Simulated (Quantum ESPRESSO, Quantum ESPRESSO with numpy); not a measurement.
# GeCl2 (invented, CdI2 type): polar coupling, polarons and model mobilities, part 2 of 2

Wanted: Fröhlich constants, polaron energies and a first estimate of mobilities in GeCl2 (invented, CdI2 type). The cell was relaxed beforehand at this level; its volume lies 15.0 % over that of the starting entry.

Quantum ESPRESSO 7.5; DFT PBEsol, scalar-relativistic, plane waves, GBRV ultrasoft pseudopotentials.

So far. Step 5 (Zone-centre phonons and dielectric response): The three lowest modes stand at up to 24 cm⁻¹ in size, where pure translations would give zero. Step 6 (Modes, infrared intensities and the static constant): The highest mode in this list at Γ, 238.3 cm⁻¹, has its largest share on Cl (51 % of the kinetic energy). The strongest infrared line lies at 53 cm⁻¹ (E_u L_3' I), followed by 238 (A_2u L_2' I).

### Step 7. Zone-centre modes with the field of longitudinal waves

dynmat.in reads:

```
&INPUT
  fildyn = 'g.dyn'
  asr    = 'simple'
  fileig = 'dynmat.eig'
  q(1)   = 1.0
  q(2)   = 0.0
  q(3)   = 0.0
/
```

On the command line:

```console
$ dynmat.x -in dynmat.in > dynmat.out
```

Log:

```text
[banner, memory and clock lines left out]
Program DYNMAT v.7.5

     Reading Dynamical Matrix from file g.dyn
     ...Force constants read
     ...epsilon and Z* read

     Polarizability (A^3 units)
     multiply by 0.459970 for Clausius-Mossotti correction
        26.880277   -0.000000    0.000000
         0.000000   26.880277    0.000000
         0.000000    0.000000   13.603569

     IR activities are in (D/A)^2/amu units

# mode   [cm-1]    [THz]      IR
    1     -0.00   -0.0000    0.0000
    2     -0.00   -0.0000    0.0000
    3     -0.00   -0.0000    0.0000
[...]
freq (    7) =       5.925417 [THz] =     197.650630 [cm-1]
 (  0.000000   0.000000    -0.000000   0.000000    -0.000000   0.000000   )
 (  0.000000   0.000000    -0.000000   0.000000    -0.707107   0.000000   )
 ( -0.000000   0.000000    -0.000000   0.000000     0.707107   0.000000   )
     freq (    8) =       7.144179 [THz] =     238.304153 [cm-1]
[...]
freq (    9) =       7.478651 [THz] =     249.460947 [cm-1]
[...]
( -0.581934   0.000000    -0.000000   0.000000     0.000000   0.000000   )
 ( -0.581934   0.000000     0.000000   0.000000    -0.000000   0.000000   )
 **************************************************************************
```

Run time: 0.47 s. Hardware: 1 thread of Arm Neoverse V2, shared host; peak memory 0.15 GiB.

### Step 8. Zone-centre modes with the field of longitudinal waves

dynmat.in reads:

```
&INPUT
  fildyn = 'g.dyn'
  asr    = 'simple'
  fileig = 'dynmat.eig'
  q(1)   = 0.0
  q(2)   = 0.0
  q(3)   = 1.0
/
```

On the command line:

```console
$ dynmat.x -in dynmat.in > dynmat.out
```

Log:

```text
[banner, memory and clock lines left out]
Program DYNMAT v.7.5

     Reading Dynamical Matrix from file g.dyn
     ...Force constants read
     ...epsilon and Z* read

     Polarizability (A^3 units)
     multiply by 0.459970 for Clausius-Mossotti correction
        26.880277   -0.000000    0.000000
         0.000000   26.880277    0.000000
         0.000000    0.000000   13.603569

     IR activities are in (D/A)^2/amu units

# mode   [cm-1]    [THz]      IR
    1     -0.00   -0.0000    0.0000
    2     -0.00   -0.0000    0.0000
    3      0.00    0.0000    0.0000
[...]
freq (    7) =       4.779351 [THz] =     159.422001 [cm-1]
 (  0.000000   0.000000    -0.000000   0.000000     0.000000   0.000000   )
 (  0.544877   0.000000     0.450676   0.000000    -0.000000   0.000000   )
 ( -0.544877   0.000000    -0.450676   0.000000     0.000000   0.000000   )
     freq (    8) =       5.925417 [THz] =     197.650630 [cm-1]
[...]
freq (    9) =       7.765530 [THz] =     259.030188 [cm-1]
[...]
(  0.000000   0.000000     0.000000   0.000000     0.581934   0.000000   )
 ( -0.000000   0.000000    -0.000000   0.000000     0.581934   0.000000   )
 **************************************************************************
```

Elapsed: 0.47 s, on 1 thread; peak memory 0.15 GiB.

### Step 9. Polaron and mobility models

The masses and dielectric data now enter closed formulas: Feynman's polaron for polar coupling.

This step: DFT PBEsol, scalar-relativistic, plane waves, GBRV ultrasoft pseudopotentials (Quantum ESPRESSO with numpy post-processing).

Numbers from this step:

- electron hydrogenic level: 1.09 meV, effective-mass donor or acceptor, conductivity mass and static constant
- electron bohr radius: 84.7 Å
- hole hydrogenic level: 2.99 meV, effective-mass donor or acceptor, conductivity mass and static constant
- hole bohr radius: 30.9 Å
- Wannier exciton binding: 237, 0.8 meV, with eps_inf and with eps_static

Isotropic Froehlich model, one effective LO mode; binding, v, w, mass and radius near 0 K, while the mobility takes v and w at 300 K. Polarons, by row:

```csv
carrier,Froehlich alpha,alpha hw (meV),Feynman binding energy (meV),v,w,model mass v²/w² (band masses),radius (Å),Hellwarth mobility at 300 K (cm²/Vs)
electron,3.56,112,119,3.51,2.4,2.15,16.9,9.97
hole,5.01,158,173,4.04,2.08,3.78,9.54,1.73
```

Polar modes alone. Electron mobility, Hellwarth polaron against temperature:

```csv
temperature (K),"electron mobility, Hellwarth polaron (cm²/Vs)"
100,58.3
150,22.7
200,14.7
300,9.97
400,8.33
500,7.48
700,6.54
```

Polar modes alone. Hole mobility, Hellwarth polaron against temperature:

```csv
temperature (K),"hole mobility, Hellwarth polaron (cm²/Vs)"
100,10.1
150,3.81
200,2.46
300,1.73
400,1.51
500,1.41
700,1.31
```

Formulas: α = (e²/4πε₀ħ)(1/ε∞ − 1/ε₀)√(m/2ħω) with the density-of-states mass of one valley; Feynman's variational v and w at temperature (Ōsaka), with Hellwarth's mobility on the conductivity mass; acoustic rate ∝ D² kT g(E)/C; Brooks–Herring impurities; elastic rates added at each energy, and the polar term solved with its in-scattering on Rode's ladder of energies E ± ħω; hydrogenic level 13.6 eV · m/ε₀² on the conductivity mass.

The models took:

| Item | Value |
| --- | --- |
| masses from | DFT PBEsol, scalar-relativistic, plane waves, GBRV ultrasoft pseudopotentials  |
| coupling from | DFT PBEsol, scalar-relativistic, plane waves, GBRV ultrasoft pseudopotentials  |
| ε∞ | 4.522  |
| ε static | 77.79  |
| LO energy | 31.52 meV, effective (Hellwarth-Biaggio B) |
| longitudinal modulus | 29.2 GPa |
| potential reference | deepest semicore band  |
| electron DOS mass | 0.678 m_e, one valley and band |
| electron conductivity mass | 0.486 m_e |
| electron valleys or bands | 1  |
| hole DOS mass | 1.34 m_e, one valley and band |
| hole conductivity mass | 1.33 m_e |
| hole valleys or bands | 2  |

### Step 10. Outcome

```yaml
electron_polaron: α = 3.56, binding 119 meV, Hellwarth mobility (polar modes) 9.97 cm²/Vs at 300 K
hole_polaron: α = 5.01, binding 173 meV, Hellwarth mobility (polar modes) 1.73 cm²/Vs at 300 K
electron_hydrogenic_level: 1.09 meV, effective-mass donor or acceptor, conductivity mass and static constant
electron_bohr_radius: 84.7 Å
hole_hydrogenic_level: 2.99 meV, effective-mass donor or acceptor, conductivity mass and static constant
hole_bohr_radius: 30.9 Å
wannier_exciton_binding: 237, 0.8 meV, with eps_inf and with eps_static
```

Both carriers couple with intermediate strength, and form large polarons of raised mass. No relaxation-time mobility is given for the electron: its polar coupling is too strong for a scattering picture. No relaxation-time mobility is given for the hole: its polar coupling is too strong for a scattering picture. The continuum model cannot tell whether a carrier traps itself on a few atoms, as holes do in many halides and oxides. The pressure coefficient in the table follows from the strain along each axis, since pressure strains this cell unevenly. The masses differ strongly by direction, which one averaged mobility hides. These are closed-form models on parabolic, isotropic bands, good for trends. They leave out intervalley, optical deformation and piezoelectric scattering, so where polar coupling is weak the mobilities can be several times too high, for holes up to ten times. Semilocal functionals usually give gaps that are too small, and light masses that are too light along with them. Spin–orbit coupling is left out, which can shift and split bands of the heavier elements. The structure was built on a prototype and is not known to exist; its stability against other structures was not tested. Below cubic symmetry pressure strains the axes unequally, so the pressure coefficient is built from the potentials along the axes and differs from −a/B.

[Launcher and loader lines and one remark on files are left out of these logs.]

[Logs are printed without paths, hosts, clocks, repeated set-up lines and the standing remarks that a program may print on its own settings, such as how far it seeks lower states.]

[Hosts, paths, dates, database ids (printed as entryN), source tags and the programs' standing remarks are cut or masked in the printed files.]
